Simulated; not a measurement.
## Sr on Pd(110): change of the work function

Aim: the work function of Pd(110) at several coverages of Sr (longbridge site), and the dipole that each adsorbate carries.

Method: plane-wave DFT, PBEsol, built-in PAW, in the first sound run; inputs show where later runs differ.

**1. Set-up**

The cell holds 5 atoms: 5 Pd. Its edges and angles: a = 3.890 Å, b = 2.751 Å, c = 23.501 Å, α = 90.0°, β = 90.0°, γ = 90.0°. Vacuum lies along c.

**2. The clean slab**

The bare slab comes first, as the zero from which every change is counted. The two lowest layers are held at bulk places and the upper ones relax. The dipole correction removes the false field that a one-sided slab makes across the periodic vacuum, so each face gets a flat vacuum level of its own.

The input, input.yaml:

```yaml
crystal:
  lattice:
    - [3.89, 0.0, 0.0]
    - [0.0, 2.7506453788, 0.0]
    - [0.0, 0.0, 23.5012907576]
  atoms:
    - { symbol: Pd, position: [0.0, 0.0, 0.3829576891] }
    - { symbol: Pd, position: [0.5, 0.5, 0.4414788446] }
    - { symbol: Pd, position: [0.0, 0.0, 0.5] }
    - { symbol: Pd, position: [0.5, 0.5, 0.5585211554] }
    - { symbol: Pd, position: [0.0, 0.0, 0.6170423109] }
kpoints:
  mp_grid: { grid: [8, 11, 1] }
hamiltonian:
  xc: pbesol
scf:
  occupations: { method: fermi_dirac, width: 0.1 }
  convergence: { dr2_threshold: 1.0e-08 }
efield:
  axis: 3
  dipole_correction: true
  ramp_position: 0.97
  ramp_width: 0.06
relax:
  f_tol: 0.02
  max_steps: 60
  constraints: [{ sites: [0, 1] }]
output:
  write_potential: true
  write_density: true
  volumetric_format: npy
```

Started as:

```
> dft run input.yaml --threads 4 --pin off --max-ram 12288MiB --backend cpu --events-out ev --progress --plain --runs-dir out
```

Numbers of over 12 decimals in the logs are rounded to 6 here.

The log of the run:

```text
Engine: dft, aarch64-unknown-linux-gnu
Pseudopotentials: kind: paw
Pseudopotential: Pd, paw, valence charge 18, recommended cutoff 420 eV (normal), Pd.paw
Functional definition: PBEsol
  exchange = pbesol_x
  correlation = pbesol_c
Crystal: 5 atoms, lattice volume = 251.464 Å³
Basis set: ecut = 420 eV, 4931 PW (Γ), exchange–correlation on 54×40×320 points (8 copies of the dense FFT grid, shifted against one another)
Bands: 54, of which v1, the nominal top of the filled ones, is band 45 counted from 1 (44 counted from 0)
Symmetry: 4 space group operations
k-points: 30 of 88
Non-local potential: Pd, projectors of the file, l = 0: 2, l = 1: 2, l = 2: 2, l = 3: 1
PAW form: soft (Blöchl's): semilocal exchange-correlation on the pseudo side does not see the compensation charge
PAW frozen core: Pd, regenerated for the run's functional, and the local potential with it (the file was generated under x = pbe(κ = 0.804, μ = 0.219515), c = pbe(β = 0.066725))
PAW one-centre angular grid: Pd, 590 points (default); XC on 64 Gauss nodes
Initial density: superposition of atomic densities (neutral atoms: chi_scale 0, normalization atom), corrected by the library's trained network
Initial wavefunctions: pseudopotential atomic-orbital guess
Functional: x = pbesol(κ = 0.804, μ = 0.123457), c = pbesol(β = 0.046)
SCF iter   1: F=—  HF=-34530.699957 eV  |F-HF|=—  |Δ(HF+E_count)|=         —  Δρ=9.09e-3  dr2=5.89e-1  ethr=1.77e-3  p=0.000 e·Å  D=8.20e-14 V/Å  ΔV_dip=-0.00 eV  dr2_dipole=2.94e-8  V_vac-E_F(+/−)=4.56/4.56 eV  ⟨swp⟩=8.6  Hψ=7083  notcnv=0  defer=17
efield: sawtooth ramp at fractional position 0.9700 (set: `efield.ramp_position`, or a place that a band, a saddle search or an elastic batch's reference lends), width 0.0600; the density the first Hamiltonian is built on has a dipole p = 0.000 e·Å; the dipole correction subtracts the counter field D = 8.20e-14 V/Å, which shifts the + side's vacuum level by -0.00 eV against the − side's; the planar-averaged density in the ramp window peaks in size at 4.5e-7 e/Å³
preconditioner: auto → LDOS  [metal: Δε(μ)=0.016 eV  Ē_g=6.331 eV  σ=0.100 eV  W_gap=0.04  n_scr=44 (ndim 8)  ℏωp=16.6 eV  f_vac=0.641  D(μ)=10.62/eV (n_scr^D=76)  β→1.0]
SCF iter   2: F=—  HF=-34530.685241 eV  |F-HF|=—  |Δ(HF+E_count)|=   1.47e-2  Δρ=7.99e-3  dr2=1.73e-1  ethr=6.54e-4  p=-0.000 e·Å  D=-1.66e-5 V/Å  ΔV_dip=0.00 eV  dr2_dipole=1.39e-8  V_vac-E_F(+/−)=4.85/4.85 eV  ⟨swp⟩=2.6  Hψ=2860  notcnv=0  defer=39
SCF iter   3: F=—  HF=-34530.659269 eV  |F-HF|=—  |Δ(HF+E_count)|=   2.60e-2  Δρ=3.00e-3  dr2=6.70e-2  ethr=1.92e-4  p=-0.000 e·Å  D=-4.98e-6 V/Å  ΔV_dip=0.00 eV  dr2_dipole=8.13e-9  V_vac-E_F(+/−)=4.77/4.77 eV  ⟨swp⟩=2.0  Hψ=2528  notcnv=0  defer=39
SCF iter   4: F=—  HF=-34530.658176 eV  |F-HF|=—  |Δ(HF+E_count)|=   1.09e-3  Δρ=1.49e-3  dr2=2.38e-2  ethr=7.45e-5  p=0.000 e·Å  D=4.21e-6 V/Å  ΔV_dip=-0.00 eV  dr2_dipole=1.09e-10  V_vac-E_F(+/−)=4.78/4.78 eV  ⟨swp⟩=1.7  Hψ=1712  notcnv=0  defer=39
SCF iter   5: F=—  HF=-34530.656851 eV  |F-HF|=—  |Δ(HF+E_count)|=   1.33e-3  Δρ=6.38e-4  dr2=1.98e-3  ethr=2.65e-5  p=0.000 e·Å  D=3.77e-6 V/Å  ΔV_dip=-0.00 eV  dr2_dipole=1.95e-9  V_vac-E_F(+/−)=4.82/4.82 eV  ⟨swp⟩=1.7  Hψ=1767  notcnv=0  defer=39
SCF iter   6: F=—  HF=-34530.656802 eV  |F-HF|=—  |Δ(HF+E_count)|=   4.93e-5  Δρ=1.97e-4  dr2=1.90e-4  ethr=2.20e-6  p=0.000 e·Å  D=5.72e-7 V/Å  ΔV_dip=-0.00 eV  dr2_dipole=1.20e-10  V_vac-E_F(+/−)=4.82/4.82 eV  ⟨swp⟩=2.0  Hψ=2422  notcnv=0  defer=39
SCF iter   7: F=—  HF=-34530.656813 eV  |F-HF|=—  |Δ(HF+E_count)|=   1.17e-5  Δρ=1.07e-4  dr2=5.27e-5  ethr=2.11e-7  p=0.000 e·Å  D=5.45e-7 V/Å  ΔV_dip=-0.00 eV  dr2_dipole=2.32e-12  V_vac-E_F(+/−)=4.82/4.82 eV  ⟨swp⟩=2.3  Hψ=2227  notcnv=0  defer=39
SCF iter   8: F=—  HF=-34530.656842 eV  |F-HF|=—  |Δ(HF+E_count)|=   2.86e-5  Δρ=6.44e-5  dr2=1.92e-5  ethr=5.86e-8  p=0.000 e·Å  D=2.81e-7 V/Å  ΔV_dip=-0.00 eV  dr2_dipole=1.13e-11  V_vac-E_F(+/−)=4.82/4.82 eV  ⟨swp⟩=2.0  Hψ=1902  notcnv=0  defer=39
SCF iter   9: F=—  HF=-34530.656847 eV  |F-HF|=—  |Δ(HF+E_count)|=   5.57e-6  Δρ=2.22e-5  dr2=1.88e-6  ethr=2.13e-8  p=-0.000 e·Å  D=-1.06e-7 V/Å  ΔV_dip=0.00 eV  dr2_dipole=1.30e-12  V_vac-E_F(+/−)=4.82/4.82 eV  ⟨swp⟩=1.4  Hψ=1659  notcnv=0  defer=39
SCF iter  10: F=—  HF=-34530.656874 eV  |F-HF|=—  |Δ(HF+E_count)|=   2.71e-5  Δρ=4.38e-6  dr2=3.87e-8  ethr=2.09e-9  p=-0.000 e·Å  D=-7.37e-8 V/Å  ΔV_dip=0.00 eV  dr2_dipole=9.04e-15  V_vac-E_F(+/−)=4.82/4.82 eV  ⟨swp⟩=2.1  Hψ=2341  notcnv=0  defer=39
SCF iter  11: F=-34530.656875 eV  HF=-34530.656875 eV  |F-HF|=7.47e-9  |Δ(HF+E_count)|=   1.43e-7  Δρ=1.56e-6  dr2=6.86e-9  ethr=1.11e-11  p=-0.000 e·Å  D=-7.13e-8 V/Å  ΔV_dip=0.00 eV  dr2_dipole=6.06e-13  V_vac-E_F(+/−)=4.82/4.82 eV  ⟨swp⟩=9.8  Hψ=11195  notcnv=0
SCF 1 converged in 11 iterations: F = -34530.656875 eV  dr2 = 6.86e-9
  greatest PAW one-centre occupation: 0.999 electrons in one spin orbital (limit 2), on the Pd atom at site 0 (counted from 0), in its partial waves of l = 0
relax step   1: F+E_penalty+E_count = -34530.65687462 eV  Δ(F+E_penalty+E_count) = +0.000e0 eV  max|allowed force component| = 6.837e-1 eV/Å  Δτ_max = 0.0000 Å  (11 SCF iters, accepted)
Initial density: handed on by an earlier stage of this run
Initial wavefunctions: those handed on with the density
SCF iter   1: F=—  HF=-34530.808572 eV  |F-HF|=—  |Δ(HF+E_count)|=         —  Δρ=1.80e-2  dr2=3.30e0  ethr=3.10e-3  p=-0.000 e·Å  D=-1.36e-6 V/Å  ΔV_dip=0.00 eV  dr2_dipole=7.12e-1  V_vac-E_F(+/−)=4.73/4.73 eV  ⟨swp⟩=4.7  Hψ=4049  notcnv=0  defer=39
efield: sawtooth ramp at fractional position 0.9700 (set: `efield.ramp_position`, or a place that a band, a saddle search or an elastic batch's reference lends), width 0.0600; the density the first Hamiltonian is built on has a dipole p = -0.000 e·Å; the dipole correction subtracts the counter field D = -1.36e-6 V/Å, which shifts the + side's vacuum level by +0.00 eV against the − side's; the planar-averaged density in the ramp window peaks in size at 5.5e-6 e/Å³
preconditioner: auto → LDOS  [metal: Δε(μ)=0.003 eV  Ē_g=6.586 eV  σ=0.100 eV  W_gap=0.01  n_scr=44 (ndim 8)  ℏωp=16.6 eV  f_vac=0.648  D(μ)=10.39/eV (n_scr^D=76)  β→1.0]
SCF iter   2: F=—  HF=-34530.752127 eV  |F-HF|=—  |Δ(HF+E_count)|=   5.64e-2  Δρ=7.52e-3  dr2=4.23e-1  ethr=3.10e-3  p=-0.012 e·Å  D=-8.66e-3 V/Å  ΔV_dip=0.20 eV  dr2_dipole=6.58e-2  V_vac-E_F(+/−)=5.02/4.82 eV  ⟨swp⟩=2.1  Hψ=2362  notcnv=0  defer=41
[...]
SCF iter   6: F=—  HF=-34530.710781 eV  |F-HF|=—  |Δ(HF+E_count)|=   5.04e-5  Δρ=1.07e-4  dr2=6.52e-5  ethr=2.42e-7  p=-0.002 e·Å  D=-1.48e-3 V/Å  ΔV_dip=0.03 eV  dr2_dipole=6.37e-8  V_vac-E_F(+/−)=4.83/4.80 eV  ⟨swp⟩=1.5  Hψ=1668  notcnv=0  defer=40
SCF iter   7: F=—  HF=-34530.710805 eV  |F-HF|=—  |Δ(HF+E_count)|=   2.34e-5  Δρ=3.87e-5  dr2=7.22e-6  ethr=7.24e-8  p=-0.002 e·Å  D=-1.42e-3 V/Å  ΔV_dip=0.03 eV  dr2_dipole=1.21e-9  V_vac-E_F(+/−)=4.83/4.80 eV  ⟨swp⟩=2.0  Hψ=2117  notcnv=0  defer=40
SCF iter   8: F=—  HF=-34530.710836 eV  |F-HF|=—  |Δ(HF+E_count)|=   3.13e-5  Δρ=8.95e-6  dr2=7.17e-7  ethr=8.03e-9  p=-0.002 e·Å  D=-1.43e-3 V/Å  ΔV_dip=0.03 eV  dr2_dipole=1.34e-7  V_vac-E_F(+/−)=4.83/4.80 eV  ⟨swp⟩=1.8  Hψ=1957  notcnv=0  defer=40
SCF iter   9: F=—  HF=-34530.710837 eV  |F-HF|=—  |Δ(HF+E_count)|=   1.45e-6  Δρ=2.80e-6  dr2=4.92e-8  ethr=7.96e-10  p=-0.002 e·Å  D=-1.42e-3 V/Å  ΔV_dip=0.03 eV  dr2_dipole=6.92e-10  V_vac-E_F(+/−)=4.83/4.80 eV  ⟨swp⟩=2.0  Hψ=2036  notcnv=0  defer=40
SCF iter  10: F=-34530.710837 eV  HF=-34530.710837 eV  |F-HF|=1.72e-8  |Δ(HF+E_count)|=   4.09e-8  Δρ=1.37e-6  dr2=9.11e-9  ethr=1.11e-11  p=-0.002 e·Å  D=-1.43e-3 V/Å  ΔV_dip=0.03 eV  dr2_dipole=8.59e-11  V_vac-E_F(+/−)=4.83/4.80 eV  ⟨swp⟩=9.7  Hψ=10823  notcnv=0
SCF 3 converged in 10 iterations: F = -34530.710837 eV  dr2 = 9.11e-9
relax step   3: F+E_penalty+E_count = -34530.71083744 eV  Δ(F+E_penalty+E_count) = -8.653e-3 eV  max|allowed force component| = 2.188e-2 eV/Å  Δτ_max = 0.0472 Å  (10 SCF iters, accepted)
SCF iter   1: F=—  HF=-34530.710862 eV  |F-HF|=—  |Δ(HF+E_count)|=         —  Δρ=2.45e-4  dr2=6.87e-4  ethr=3.95e-6  p=-0.002 e·Å  D=-1.43e-3 V/Å  ΔV_dip=0.03 eV  dr2_dipole=1.55e-4  V_vac-E_F(+/−)=4.83/4.80 eV  ⟨swp⟩=2.1  Hψ=2761  notcnv=0  defer=40
efield: sawtooth ramp at fractional position 0.9700 (set: `efield.ramp_position`, or a place that a band, a saddle search or an elastic batch's reference lends), width 0.0600; the density the first Hamiltonian is built on has a dipole p = -0.002 e·Å; the dipole correction subtracts the counter field D = -1.43e-3 V/Å, which shifts the + side's vacuum level by +0.03 eV against the − side's; the planar-averaged density in the ramp window peaks in size at 4.9e-6 e/Å³
preconditioner: auto → LDOS  [metal: Δε(μ)=0.011 eV  Ē_g=6.569 eV  σ=0.100 eV  W_gap=0.03  n_scr=44 (ndim 8)  ℏωp=16.6 eV  f_vac=0.646  D(μ)=10.83/eV (n_scr^D=80)  β→1.0]
SCF iter   2: F=—  HF=-34530.710850 eV  |F-HF|=—  |Δ(HF+E_count)|=   1.15e-5  Δρ=1.38e-4  dr2=7.98e-5  ethr=7.63e-7  p=-0.002 e·Å  D=-1.38e-3 V/Å  ΔV_dip=0.03 eV  dr2_dipole=1.47e-6  V_vac-E_F(+/−)=4.83/4.80 eV  ⟨swp⟩=2.3  Hψ=2651  notcnv=0  defer=42
SCF iter   3: F=—  HF=-34530.710866 eV  |F-HF|=—  |Δ(HF+E_count)|=   1.60e-5  Δρ=6.08e-5  dr2=4.68e-5  ethr=8.86e-8  p=-0.002 e·Å  D=-1.48e-3 V/Å  ΔV_dip=0.03 eV  dr2_dipole=6.05e-6  V_vac-E_F(+/−)=4.83/4.80 eV  ⟨swp⟩=2.7  Hψ=2996  notcnv=0  defer=42
SCF iter   4: F=—  HF=-34530.710871 eV  |F-HF|=—  |Δ(HF+E_count)|=   5.12e-6  Δρ=2.89e-5  dr2=7.38e-6  ethr=5.20e-8  p=-0.002 e·Å  D=-1.47e-3 V/Å  ΔV_dip=0.03 eV  dr2_dipole=1.00e-6  V_vac-E_F(+/−)=4.83/4.80 eV  ⟨swp⟩=2.1  Hψ=2328  notcnv=0  defer=42
SCF iter   5: F=—  HF=-34530.710883 eV  |F-HF|=—  |Δ(HF+E_count)|=   1.21e-5  Δρ=1.46e-5  dr2=1.46e-6  ethr=8.19e-9  p=-0.002 e·Å  D=-1.47e-3 V/Å  ΔV_dip=0.03 eV  dr2_dipole=2.76e-8  V_vac-E_F(+/−)=4.83/4.80 eV  ⟨swp⟩=1.5  Hψ=1639  notcnv=0  defer=42
SCF iter   6: F=—  HF=-34530.710885 eV  |F-HF|=—  |Δ(HF+E_count)|=   1.10e-6  Δρ=6.93e-6  dr2=3.64e-7  ethr=1.62e-9  p=-0.002 e·Å  D=-1.46e-3 V/Å  ΔV_dip=0.03 eV  dr2_dipole=1.15e-8  V_vac-E_F(+/−)=4.83/4.80 eV  ⟨swp⟩=1.8  Hψ=1860  notcnv=0  defer=42
SCF iter   7: F=—  HF=-34530.710885 eV  |F-HF|=—  |Δ(HF+E_count)|=   1.49e-7  Δρ=3.30e-6  dr2=6.81e-8  ethr=4.05e-10  p=-0.002 e·Å  D=-1.46e-3 V/Å  ΔV_dip=0.03 eV  dr2_dipole=1.79e-9  V_vac-E_F(+/−)=4.83/4.80 eV  ⟨swp⟩=1.8  Hψ=2029  notcnv=0  defer=42
SCF iter   8: F=-34530.710885 eV  HF=-34530.710885 eV  |F-HF|=1.93e-8  |Δ(HF+E_count)|=   5.83e-8  Δρ=8.09e-7  dr2=2.36e-9  ethr=1.11e-11  p=-0.002 e·Å  D=-1.46e-3 V/Å  ΔV_dip=0.03 eV  dr2_dipole=1.48e-11  V_vac-E_F(+/−)=4.83/4.80 eV  ⟨swp⟩=8.1  Hψ=11092  notcnv=0
SCF 4 converged in 8 iterations: F = -34530.710885 eV  dr2 = 2.36e-9
relax step   4: F+E_penalty+E_count = -34530.71088476 eV  Δ(F+E_penalty+E_count) = -4.731e-5 eV  max|allowed force component| = 1.307e-3 eV/Å  Δτ_max = 0.0023 Å  (8 SCF iters, accepted)
NSCF: frozen V_eff on 30 k-points
the band table was solved once a step of the walk had ended and its energy, with any forces and stress, was formed, with the checks that follow a solve (8870 applications of the Hamiltonian). They found nothing against the state; the energy, forces and stress were not computed again (output.eigenvalues in the input reference)
WARN: The output density's exchange-correlation potential varies sharply where the density is thin. Do not read a vacuum level from v_tot or v_xc, or from such a field of the output density. On a cell that repeats whose density bears no net charge and no dipole along the vacuum's axis use v_es (v_loc + v_h of the components); under efield.dipole_correction with no amplitude use v_es + v_field, which holds any externa [...]
SCF converged after 8 iterations
Free energy (F): -34530.710885 eV
Harris-Foulkes:  -34530.710885 eV  (|F-HF|=1.93e-8)
Internal energy: -34530.371237 eV  (E = F + TS)
E sigma→0 (E₀):  -34530.541061 eV
Entropy (-TS):   -0.339647 eV (-67.929 meV/atom)
Fermi energy:    2.367305 eV
Dipole field:    D = -0.001464 V/Å  (p = -0.002034 e·Å, saw-weighted, corrected)
Work function:   Φ+ = 4.8303 eV   Φ− = 4.7960 eV
Levels:          The Fermi level and band energies are counted from a zero that moves with the ramp; work functions are not
--- Per-component energies (eV) ---
  E_band       = -2230.874886
  E_kinetic    = 2566.210644
  E_local      = -146088.328812  (includes V_loc(G=0)·N_el)
  E_nonlocal   = 1099.362306
  E_hartree    = 71446.426801
  E_xc         = -834.020212
  E_vxc        = -1049.875873  (∫ρ·V_xc dr)
  E_paw        = -18426.149313  (= ΣΔE_a)
  E_vpaw       = -1651.097623  (= ΣTr[D̂ρ^β])
  E_aug_tail   = 0.001092  (compensation charges beyond the density's cutoff)
  E_efield     = 0.000001  (sawtooth field / dipole correction)
  E_vefield    = -0.004265  (∫n·V_field dr)
  E_ewald      = 55704.613633
  E_core_change = 1.512620  (= ΣΔE_core)
  E_smearing   = -0.339647  (= −TS)
  E_closure    = 0.000000  (closes the sum)
  Σ components = -34530.710885   (vs F -34530.710885, Δ=0.00e0)
--- Forces (eV/Å), atoms counted from 1 ---
  atom   1  Pd     0.00000000     0.00000000     0.58975063
  atom   2  Pd     0.00000000    -0.00000000    -0.59151471
  atom   3  Pd     0.00000000     0.00000000     0.00130724
  atom   4  Pd     0.00000000     0.00000000     0.00067803
  atom   5  Pd     0.00000000    -0.00000000    -0.00021149
  max |Σ_I F_I| component: 9.71e-6 eV/Å
--- Band table (eV; the first three rows and the last of 30) ---
  k-point 0: bands = [... 41 lower, 1.6074, 1.6270, 1.9987, 2.1792, 2.2704, 2.6222, 2.7126, 4.7270, ... 5 higher]
  k-point 1: bands = [... 41 lower, 1.6031, 1.6735, 1.8030, 2.0888, 2.3613, 2.4817, 2.8496, 4.9069, ... 5 higher]
  k-point 2: bands = [... 41 lower, 1.6021, 1.6264, 1.7444, 2.0242, 2.2168, 2.6070, 3.2153, 5.4141, ... 5 higher]
  k-point 29: bands = [... 41 lower, 2.2525, 2.2672, 2.3635, 2.4553, 4.3741, 4.6301, 6.8782, 7.4435, ... 5 higher]
--- Relaxed structure (4 steps of the walk, 4 accepted, 0 SCFs on fresh bases) ---
  F+E_penalty+E_count = -34530.71088476 eV   max|allowed force component| = 1.307e-3 eV/Å
  atoms:
    - { symbol: Pd, position: [0.0, 0.0, 0.382958] }
    - { symbol: Pd, position: [0.5, 0.500000, 0.441479] }
    - { symbol: Pd, position: [0.0, -8.84734925371982e-19, 0.498135] }
    - { symbol: Pd, position: [0.5, 0.500000, 0.559390] }
    - { symbol: Pd, position: [0.0, -2.7962999558172145e-18, 0.611146] }
```

Run time: 40 s. Hardware: 4 threads of Arm Neoverse V1, shared host; peak memory 0.71 GiB; 2.6 min of CPU time.

Relaxation path:

| step | energy less that of the first step (eV) | largest force component (eV/Å) |
| --- | --- | --- |
| 1 | 0.0000 | 0.6837 |
| 2 | -0.0453 | 0.3365 |
| 3 | -0.0540 | 0.0219 |
| 4 | -0.0540 | 0.0013 |

The run keeps the 4 symmetry operations that it works with, so distortions that break them were not tested.

The atoms that moved most (Å):

```csv
atom,dx,dy,dz,length
Pd5,0.000,0.000,-0.139,0.139
Pd3,0.000,0.000,-0.044,0.044
Pd4,0.000,0.000,0.020,0.020
```

This step gave:

```yaml
energy_at_zero_smearing: -34530.5411 eV
work_function_upper_face: 4.830 eV
work_function_lower_face: 4.796 eV
dipole_along_the_normal: -0.002034 e·Å
step_between_the_vacuum_levels: 0.03439 eV
```

Running mean over 1.375 Å of the planar mean; the ramp of the sawtooth is left out. Electron's electrostatic potential energy less the Fermi level against z:

```
z (Å)  electron's electrostatic potential energy less the Fermi level (eV)
  3.0                                                                 4.80
  3.5                                                                 4.80
  4.0                                                                 4.80
  4.5                                                                 4.80
  5.0                                                                 4.79
  5.5                                                                 4.79
  6.0                                                                 4.78
  6.5                                                                 4.74
  7.0                                                                 4.57
  7.5                                                                 3.85
  8.0                                                                 1.01
  8.5                                                                -3.76
  9.0                                                                -7.15
  9.5                                                                -8.13
 10.0                                                                -8.40
 10.5                                                                -8.75
 11.0                                                                -9.00
 11.5                                                                -8.77
 12.0                                                                -8.21
 12.5                                                                -8.03
 13.0                                                                -8.71
 13.5                                                                -9.75
 14.0                                                                -9.52
 14.5                                                                -7.12
 15.0                                                                -2.56
 15.5                                                                 2.06
 16.0                                                                 4.20
 16.5                                                                 4.67
 17.0                                                                 4.79
 17.5                                                                 4.82
 18.0                                                                 4.83
 18.5                                                                 4.83
 19.0                                                                 4.83
 19.5                                                                 4.83
 20.0                                                                 4.83
 20.5                                                                 4.83
```

The relaxation took 4 steps and lowered the energy by 0.054 eV; the largest force on the free atoms ends at 0.0013 eV/Å.

The work function of the upper face is 4.83 eV.

[end of part 1 of 5]

[Logs are printed without paths, hosts, clocks, repeated set-up lines and the standing remarks that a program may print on its own settings, such as how far it seeks lower states.]

[Hosts, paths, dates, database ids (printed as entryN), source tags and the programs' standing remarks are cut or masked in the printed files.]

[Maps of the electrostatic potential energy from the program leave out the sawtooth potential of an applied field or a dipole correction, so their vacuum need not be flat; planar profiles and work functions include it.]
